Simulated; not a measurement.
# Changing one interface of W/SiC/NbN, part 5 of 7

The clean W/SiC/NbN junction against two with a changed interface. The lower electrode is W bcc(001), the upper one NbN rock salt(001); the barrier is SiC zinc blende(001) (Si and Si faces). In the first transport cell, after relaxation, the nearest pair of electrode and barrier is W–Si at 2.66 Å, at a slant, at the lower face and N–Si at 3.25 Å, at a slant, at the upper one. Added layers are forced onto the same net, whatever their own spacing. All share a net of side 3.134 Å, which strains the lower electrode by -1.1 %, the upper one by +0.3 % and the barrier by +1.2 %, against typed lattice constants near PBE's. The first steps treat the bulk electrodes alone.

PBE DFT, plane waves, PAW files (the session's first sound run).

So far, transmission at the Fermi level (a spin, zone mean): step 5 (T(E) of the junction, inserted clean, atomic planes in the barrier 9) 0.00380; step 6 (conductance on a fine mesh, inserted clean, atomic planes in the barrier 9) 0.00751.

## 8. Transmission over a wide range of energy, inserted 1 monolayer of Zn at the left face, gap between the electrodes 14.53 Å

This step: PBE DFT, plane waves, PAW files; ballistic transmission by layer matching between semi-infinite leads.

System of this step: W/1 monolayer of Zn/SiC/NbN. The cell holds 45 atoms: 11 W, 1 Zn, 5 Si, 4 C, 12 N and 12 Nb. Cell: a = 3.134 Å, b = 3.134 Å, c = 68.832 Å, α = 90.0°, β = 90.0°, γ = 90.0°. Regions: left electrode, 11 atoms (11 W); barrier, 10 atoms (1 Zn, 5 Si and 4 C); right electrode, 24 atoms (12 N and 12 Nb). Vacuum lies along c.

A wide window again for the changed junction, to set beside the clean one.

input.yaml

```yaml
crystal:
  lattice:
    - [3.134, 0.0, 0.0]
    - [0.0, 3.134, 0.0]
    - [0.0, 0.0, 68.8321256368]
  atoms:
    - { symbol: W, position: [0.0, 0.0, 0.1016966995] }
    - { symbol: W, position: [0.5, 0.5, 0.1251203172] }
    - { symbol: W, position: [0.0, 0.0, 0.1485439348] }
    - { symbol: W, position: [0.5, 0.5, 0.1719675524] }
    - { symbol: W, position: [0.0, 0.0, 0.1953911701] }
    - { symbol: W, position: [0.5, 0.5, 0.2188147877] }
    - { symbol: W, position: [0.0, 0.0, 0.2422384053] }
    - { symbol: W, position: [0.5, 0.5, 0.265662023] }
    - { symbol: W, position: [0.0, 0.0, 0.2890856406] }
    - { symbol: W, position: [0.5, 0.5, 0.3125092582] }
    - { symbol: W, position: [0.0, 0.0, 0.3343219531] }
    - { symbol: Zn, position: [0.5, 0.5, 0.3549271669] }
    - { symbol: Si, position: [0.0, 0.0, 0.3758961193] }
    - { symbol: C, position: [0.5, 0.0, 0.3925369079] }
    - { symbol: Si, position: [0.5, 0.5, 0.4085410952] }
    - { symbol: C, position: [0.0, 0.5, 0.4241438298] }
    - { symbol: Si, position: [0.0, 0.0, 0.4400959955] }
    - { symbol: C, position: [0.5, 0.0, 0.4557120499] }
    - { symbol: Si, position: [0.5, 0.5, 0.4716259895] }
    - { symbol: C, position: [0.0, 0.5, 0.4871580675] }
    - { symbol: Si, position: [0.0, 0.0, 0.5035051164] }
    - { symbol: "N", position: [0.5, 0.0, 0.5450372483] }
    - { symbol: Nb, position: [0.0, 0.5, 0.5456817449] }
    - { symbol: "N", position: [0.0, 0.5, 0.5771613679] }
    - { symbol: Nb, position: [0.5, 0.0, 0.5771613679] }
    - { symbol: "N", position: [0.5, 0.0, 0.6092755612] }
    - { symbol: Nb, position: [0.0, 0.5, 0.6092755612] }
    - { symbol: "N", position: [0.0, 0.5, 0.6413897544] }
    - { symbol: Nb, position: [0.5, 0.0, 0.6413897544] }
    - { symbol: "N", position: [0.5, 0.0, 0.6735039477] }
    - { symbol: Nb, position: [0.0, 0.5, 0.6735039477] }
    - { symbol: "N", position: [0.0, 0.5, 0.7056181409] }
    - { symbol: Nb, position: [0.5, 0.0, 0.7056181409] }
    - { symbol: "N", position: [0.5, 0.0, 0.7377323342] }
    - { symbol: Nb, position: [0.0, 0.5, 0.7377323342] }
    - { symbol: "N", position: [0.0, 0.5, 0.7698465274] }
    - { symbol: Nb, position: [0.5, 0.0, 0.7698465274] }
    - { symbol: "N", position: [0.5, 0.0, 0.8019607207] }
    - { symbol: Nb, position: [0.0, 0.5, 0.8019607207] }
    - { symbol: "N", position: [0.0, 0.5, 0.834074914] }
    - { symbol: Nb, position: [0.5, 0.0, 0.834074914] }
    - { symbol: "N", position: [0.5, 0.0, 0.8661891072] }
    - { symbol: Nb, position: [0.0, 0.5, 0.8661891072] }
    - { symbol: "N", position: [0.0, 0.5, 0.8983033005] }
    - { symbol: Nb, position: [0.5, 0.0, 0.8983033005] }
kpoints:
  mp_grid: { grid: [10, 10, 1] }
scf:
  occupations: { method: fermi_dirac, width: 0.1 }
  max_iter: 150
hamiltonian:
  xc: pbe
output:
  transmission:
    kmesh: [12, 12]
    e_range: [-3, 3]
    de: 0.1
    leads: [[4, 5], [33, 35]]
  dos: { projected: true, e_range: [-6, 5], de: 0.05 }
  write_potential: true
  write_density: true
  volumetric_format: npy
  elf: true
```

Run with:

```bash
dft run input.yaml --threads 4 --pin off --max-ram 12288MiB --backend cpu --events-out ev --progress --plain --runs-dir out
```

Numbers of over 12 decimals in the logs are rounded to 6 here.

The program printed:

```text
[...]
Crystal: 45 atoms, lattice volume = 676.066 Å³
Basis set: ecut = 420 eV, 13335 PW (Γ)
Bands: 254, of which v1, the nominal top of the filled ones, is band 209 counted from 1 (208 counted from 0)
Symmetry: 4 space group operations
[...]
k-points: 36 of 100
[...]
SCF iter   1: F=—  HF=-180988.667696 eV  |F-HF|=—  |Δ(HF+E_count)|=         —  Δρ=1.25e-2  dr2=2.47e2  ethr=1.77e-3  ⟨swp⟩=8.8  Hψ=45205  notcnv=0
[...]
SCF iter  11: F=-180988.068253 eV  HF=-180988.068253 eV  |F-HF|=3.09e-8  |Δ(HF+E_count)|=   1.27e-8  Δρ=9.42e-7  dr2=4.11e-8  ethr=2.39e-11  ⟨swp⟩=2.5  Hψ=16358  notcnv=0
SCF 1 converged in 11 iterations: F = -180988.068253 eV  dr2 = 4.11e-8
[...]
transmission: 378 of 3773 steps passed
transmission: 755 of 3773 steps passed
[...]
transmission: 3773 of 3773 steps passed
[...]
SCF converged after 11 iterations
Free energy (F): -180988.068253 eV
[...]
Internal energy: -180987.376099 eV  (E = F + TS)
E sigma→0 (E₀):  -180987.722176 eV
Entropy (-TS):   -0.692154 eV (-15.381 meV/atom)
Fermi energy:    14.607184 eV
[...]
--- Band table (eV; the first three rows and the last of 36) ---
  k-point 0: bands = [... 205 lower, 13.7406, 13.8338, 13.8344, 13.9742, 14.0113, 14.0121, 14.0181, 14.2260, ... 41 higher]
  k-point 1: bands = [... 205 lower, 13.6665, 13.7372, 13.8329, 13.8768, 13.9845, 14.0666, 14.1420, 14.2660, ... 41 higher]
  k-point 2: bands = [... 205 lower, 13.7582, 13.7837, 13.8578, 13.8790, 13.8885, 13.9515, 13.9873, 14.3870, ... 41 higher]
  k-point 35: bands = [... 205 lower, 14.3996, 14.4998, 14.7494, 14.7594, 14.7951, 14.9939, 15.1729, 15.2773, ... 41 higher]
--- Transmission ---
  basis      : 89 plane waves across, 77 finite elements along
  points     : 49, standing for a mesh of 12 x 12
[...]
channels       : 1.319444e0 a spin
[...]
slowest decay  : 0.0589 /Å at (0.2500, 0.2500)
[...]
channels       : 1.986111e0 a spin
[...]
slowest decay  : 0.0164 /Å at (0.5000, 0.3333)
  junction   : crystal 0 to crystal 1, 14.95 to 48.98 Å
    transmission   : 2.652476e-3 a spin
[...]
```

Wall time 13 min (4 threads of Arm Neoverse V1, shared host); peak memory 8.2 GiB.

This step gave:

```yaml
free_energy: -180988.0683 eV
fermi_energy: 14.61 eV
transmission_at_the_fermi_level_a_spin_zone_mean: 0.002652
channels_of_the_lower_lead: 1.319
channels_of_the_upper_lead: 1.986
potential_step_in_the_lower_lead: 59.8 meV
potential_step_in_the_upper_lead: 8.7 meV
```

One spin. Table of transmission, zone mean by energy, zero at the Fermi level:

energy (eV), transmission, zone mean and a bar:
```
    -3.00      0.009 #
    -2.80      0.008 #
    -2.60      0.010 ##
    -2.40      0.007 #
    -2.20      0.009 ##
    -2.00      0.010 ##
    -1.80      0.013 ##
    -1.60      0.020 ###
    -1.30      0.079 ##############
    -1.20      0.086 ################
    -1.10      0.035 ######
    -0.90      0.004 #
    -0.70      0.003 
    -0.50      0.005 #
    -0.30      0.007 #
    -0.10      0.003 
     0.00      0.003 
     0.10      0.003 
     0.30      0.001 
     0.50      0.001 
     0.70      0.002 
     0.90      0.005 #
     1.10      0.008 #
     1.30      0.011 ##
     1.50      0.031 ######
     1.60      0.022 ####
     1.80      0.021 ####
     2.00      0.024 ####
     2.20      0.090 ################
     2.40      0.134 ########################
     2.60      0.164 ##############################
     2.80      0.118 ######################
     3.00      0.140 #########################
```

One spin. Open channels, zone mean against energy, zero at the Fermi level:

```tsv
energy (eV)	lower lead	upper lead
-3.00	1.97	0.493
-2.80	1.91	0.576
-2.70	1.69	0.576
-2.50	2.08	0.632
-2.40	2.05	0.743
-2.20	2.27	0.882
-2.00	2.66	0.993
-1.90	3.05	1
-1.70	2.44	1.14
-1.50	2.19	1.31
-1.40	2.08	1.31
-1.20	1.67	1.31
-1.10	1.48	1.31
-0.90	1.29	1.64
-0.70	1.10	1.61
-0.60	1.15	1.64
-0.40	1.12	1.83
-0.20	1.15	1.86
-0.10	1.24	1.85
0.00	1.32	1.99
0.10	1.38	1.99
0.20	1.24	1.96
0.40	1.43	2.15
0.60	1.90	2.10
0.70	2.04	2.12
0.90	2.33	2.51
1.10	2.19	2.62
1.20	2.11	2.79
1.40	2.56	2.71
1.50	2.75	2.85
1.70	2.44	2.44
1.90	2.42	2.22
2.00	2.36	1.97
2.20	1.94	1.80
2.40	1.94	1.77
2.50	1.94	1.66
2.70	1.96	1.27
2.80	2.43	1.33
3.00	2.01	1.47
```

Transmission over k1 and k2. At 0.0000 eV from the Fermi level; zeros and values more than six decades under the largest are shown at that floor.

log10 of the mean of each cell; the least values stand at a floor. Values, 12 rows by 12 columns:
```
-0.9 -6.9 -6.9 -6.9 -6.9 -4.4 -2.7 -4.4 -6.9 -6.9 -6.9 -6.9
-6.9 -6.9 -6.9 -6.9 -6.9 -3.7 -2.4 -3.7 -6.9 -6.9 -6.9 -6.9
-6.9 -6.9 -6.9 -6.9 -6.9 -3.1 -6.7 -3.1 -6.9 -6.9 -6.9 -6.9
-6.9 -6.9 -6.9 -6.9 -3.5 -4.1 -5.7 -4.1 -3.5 -6.9 -6.9 -6.9
-2.9 -4.4 -2.9 -4.5 -3.5 -3.5 -5.0 -3.5 -3.5 -4.5 -2.9 -4.4
-6.9 -3.7 -1.8 -6.2 -5.3 -4.0 -4.2 -4.0 -5.3 -6.2 -1.8 -3.7
-2.9 -4.4 -2.9 -4.5 -3.5 -3.5 -5.0 -3.5 -3.5 -4.5 -2.9 -4.4
-6.9 -6.9 -6.9 -6.9 -3.5 -4.1 -5.7 -4.1 -3.5 -6.9 -6.9 -6.9
-6.9 -6.9 -6.9 -6.9 -6.9 -3.1 -6.7 -3.1 -6.9 -6.9 -6.9 -6.9
-6.9 -6.9 -6.9 -6.9 -6.9 -3.7 -2.4 -3.7 -6.9 -6.9 -6.9 -6.9
-0.9 -6.9 -6.9 -6.9 -6.9 -4.4 -2.7 -4.4 -6.9 -6.9 -6.9 -6.9
-6.9 -1.4 -6.9 -6.9 -6.9 -3.1 -6.9 -3.1 -6.9 -6.9 -6.9 -1.4
```
Columns: k1 (b1) from -0.5 to 0.417; rows upwards: k2 (b2) from -0.5 to 0.417.

Open channels of the lower lead over k1 and k2. At 0.0000 eV from the Fermi level.

Values, 12 rows by 12 columns:
```
2.00 0.00 0.00 0.00 0.00 1.00 5.00 1.00 0.00 0.00 0.00 0.00
0.00 0.00 0.00 0.00 0.00 2.00 3.00 2.00 0.00 0.00 0.00 0.00
0.00 0.00 0.00 0.00 1.00 2.00 2.00 2.00 1.00 0.00 0.00 0.00
0.00 0.00 0.00 1.00 2.00 2.00 2.00 2.00 2.00 1.00 0.00 0.00
4.00 1.00 2.00 2.00 2.00 4.00 4.00 4.00 2.00 2.00 2.00 1.00
4.00 5.00 3.00 2.00 2.00 4.00 4.00 4.00 2.00 2.00 3.00 5.00
4.00 1.00 2.00 2.00 2.00 4.00 4.00 4.00 2.00 2.00 2.00 1.00
0.00 0.00 0.00 1.00 2.00 2.00 2.00 2.00 2.00 1.00 0.00 0.00
0.00 0.00 0.00 0.00 1.00 2.00 2.00 2.00 1.00 0.00 0.00 0.00
0.00 0.00 0.00 0.00 0.00 2.00 3.00 2.00 0.00 0.00 0.00 0.00
2.00 0.00 0.00 0.00 0.00 1.00 5.00 1.00 0.00 0.00 0.00 0.00
2.00 2.00 0.00 0.00 0.00 4.00 4.00 4.00 0.00 0.00 0.00 2.00
```
Columns: k1 (b1) from -0.5 to 0.417; rows upwards: k2 (b2) from -0.5 to 0.417.

Open channels of the upper lead over k1 and k2. At 0.0000 eV from the Fermi level.

Values, 12 rows by 12 columns:
```
2.00 2.00 2.00 2.00 2.00 1.00 3.00 1.00 2.00 2.00 2.00 2.00
0.00 2.00 2.00 2.00 2.00 2.00 3.00 2.00 2.00 2.00 2.00 2.00
2.00 2.00 2.00 3.00 0.00 3.00 2.00 3.00 0.00 3.00 2.00 2.00
2.00 2.00 2.00 0.00 4.00 2.00 2.00 2.00 4.00 0.00 2.00 2.00
2.00 1.00 2.00 3.00 2.00 3.00 2.00 3.00 2.00 3.00 2.00 1.00
0.00 3.00 3.00 2.00 2.00 2.00 4.00 2.00 2.00 2.00 3.00 3.00
2.00 1.00 2.00 3.00 2.00 3.00 2.00 3.00 2.00 3.00 2.00 1.00
2.00 2.00 2.00 0.00 4.00 2.00 2.00 2.00 4.00 0.00 2.00 2.00
2.00 2.00 2.00 3.00 0.00 3.00 2.00 3.00 0.00 3.00 2.00 2.00
0.00 2.00 2.00 2.00 2.00 2.00 3.00 2.00 2.00 2.00 2.00 2.00
2.00 2.00 2.00 2.00 2.00 1.00 3.00 1.00 2.00 2.00 2.00 2.00
2.00 2.00 0.00 2.00 2.00 2.00 0.00 2.00 2.00 2.00 0.00 2.00
```
Columns: k1 (b1) from -0.5 to 0.417; rows upwards: k2 (b2) from -0.5 to 0.417.

Projected DOS an atom over height of the atomic layer and energy from the Fermi level. Layers: W W W W W W W W W W W Zn Si C Si C Si C Si C Si NbN NbN NbN NbN NbN NbN NbN NbN NbN NbN NbN NbN; projections on atoms miss part of the total, and the computed bands can run out at the top of the range; a column is the mean of 3 neighbouring layers, the last of those left over.

Ten even steps from '_' (0.03 states/eV) to '@' (1.56 states/eV), each cell a mean:
```
@@****--..__..########
##++==--..__..++++++**
++++++::______======++
------::______------==
++::::::______--------
**::::--____..::::::--
##::::--____..::::::::
--::::==____..::::::::
==--==--____--::......
######==....::........
%%@@@@++..............
%%##%%++::--::________
%%##%%++::--........__
##@@@@++--==::________
++%%%%==--==::________
==------::==::________
##--::--::--::..____..
==****------::--....--
==++++--::::..--....--
==++**--......==----==
--====--::--::++====++
::====::::::..%%@@@@%%
```
Columns: height of the atomic layer (Å) from 8.61 to 59.6 (not evenly spaced); rows upwards: energy from the Fermi level (eV) from -6 to 1.75.

Valence density in the ca plane at fractional y = 0.500, with atoms of W and Zn and Si and C and Nb and N within 0.2 Å of it. It is the smooth field of the valence electrons, not physical close to the nuclei.

Ten steps, logarithmic in the rise over the least value, from '0' (0 e/Å³) to '9' (32 e/Å³), each cell a mean:
```
11111111111111111110000000000012333210000012
11233211111232211111211000000012332100000112
12455411113555311114642000001111211000001111
13555521113556421127983100001000110000011000
13566521113565411126873100001001110000001001
11344311112344211112321000000112221000000112
11111111111111111111110000000012333210000012
11111111111111111100000000000012343210000012
```
Columns run along c (16.0 Å, from fractional 0.25 to 0.48 of the cell), rows up along a (3.1 Å). Atoms in or near the plane, at fractional coordinates: W at (0.27, 0.50), W at (0.31, 0.50), Zn at (0.35, 0.50), Si at (0.41, 0.50), C at (0.42, 0.00), Si at (0.47, 0.50).

Electrostatic potential energy in the ca plane at fractional y = 0.500, with atoms of W and Zn and Si and C and Nb and N within 0.2 Å of it. With pseudopotentials it is smooth inside the atoms' cores, unlike the true potential.

Ten even steps from '0' (-53 eV) to '9' (17 eV), each cell a mean:
```
99999999999999999999999999997215999999996215
67999997667999987789999998778779999998778779
13799973114799864468999986325899999986325899
01589961001699842247999984002799999984002799
02699962002799853358999985103799999985113799
35899985335899976579999997557899999997557899
88999998888999999999999999888547999999987547
99999999999999999999999999996004999999996004
```
Columns run along c (16.0 Å, from fractional 0.27 to 0.50 of the cell; values clipped at the 3rd and 97th percentile), rows up along a (3.1 Å). Atoms in or near the plane, at fractional coordinates: W at (0.31, 0.50), Zn at (0.35, 0.50), Si at (0.41, 0.50), C at (0.42, 0.00), Si at (0.47, 0.50), C at (0.49, 0.00).

ELF in the ca plane at fractional y = 0.500, with atoms of W and Zn and Si and C and Nb and N within 0.2 Å of it. It is the smooth field of the valence electrons, not physical close to the nuclei.

Values, 5 rows by 16 columns, each cell a mean:
```
0.59 0.11 0.28 0.78 0.58 0.25 0.13 0.54 0.62 0.50 0.66 0.41 0.68 0.41 0.66 0.54
0.26 0.10 0.27 0.69 0.45 0.08 0.09 0.20 0.25 0.29 0.46 0.20 0.30 0.20 0.45 0.31
0.09 0.13 0.27 0.39 0.21 0.04 0.08 0.17 0.16 0.19 0.22 0.17 0.17 0.17 0.22 0.19
0.38 0.09 0.29 0.81 0.57 0.13 0.10 0.31 0.41 0.36 0.62 0.25 0.49 0.25 0.61 0.41
0.62 0.13 0.25 0.69 0.49 0.29 0.14 0.56 0.56 0.52 0.53 0.45 0.56 0.45 0.55 0.54
```
Columns run along c (16.0 Å, from fractional 0.43 to 0.66 of the cell), rows up along a (3.1 Å). Atoms in or near the plane, at fractional coordinates: Si at (0.47, 0.50), C at (0.49, 0.00), Nb at (0.55, 0.00), N at (0.58, 0.00), Nb at (0.61, 0.00), N at (0.64, 0.00).

At the Fermi level the transmission is 0.0027, as a zone mean for one spin on this coarse mesh. In the worse lead the potential repeats within 60 meV, which the program flags as too much for a lead, so G carries that doubt.

(Continued in part 6 of 7.)

[Logs are printed without paths, hosts, clocks, repeated set-up lines and the standing remarks that a program may print on its own settings, such as how far it seeks lower states.]

[Hosts, paths, dates, database ids (printed as entryN), source tags and the programs' standing remarks are cut or masked in the printed files.]
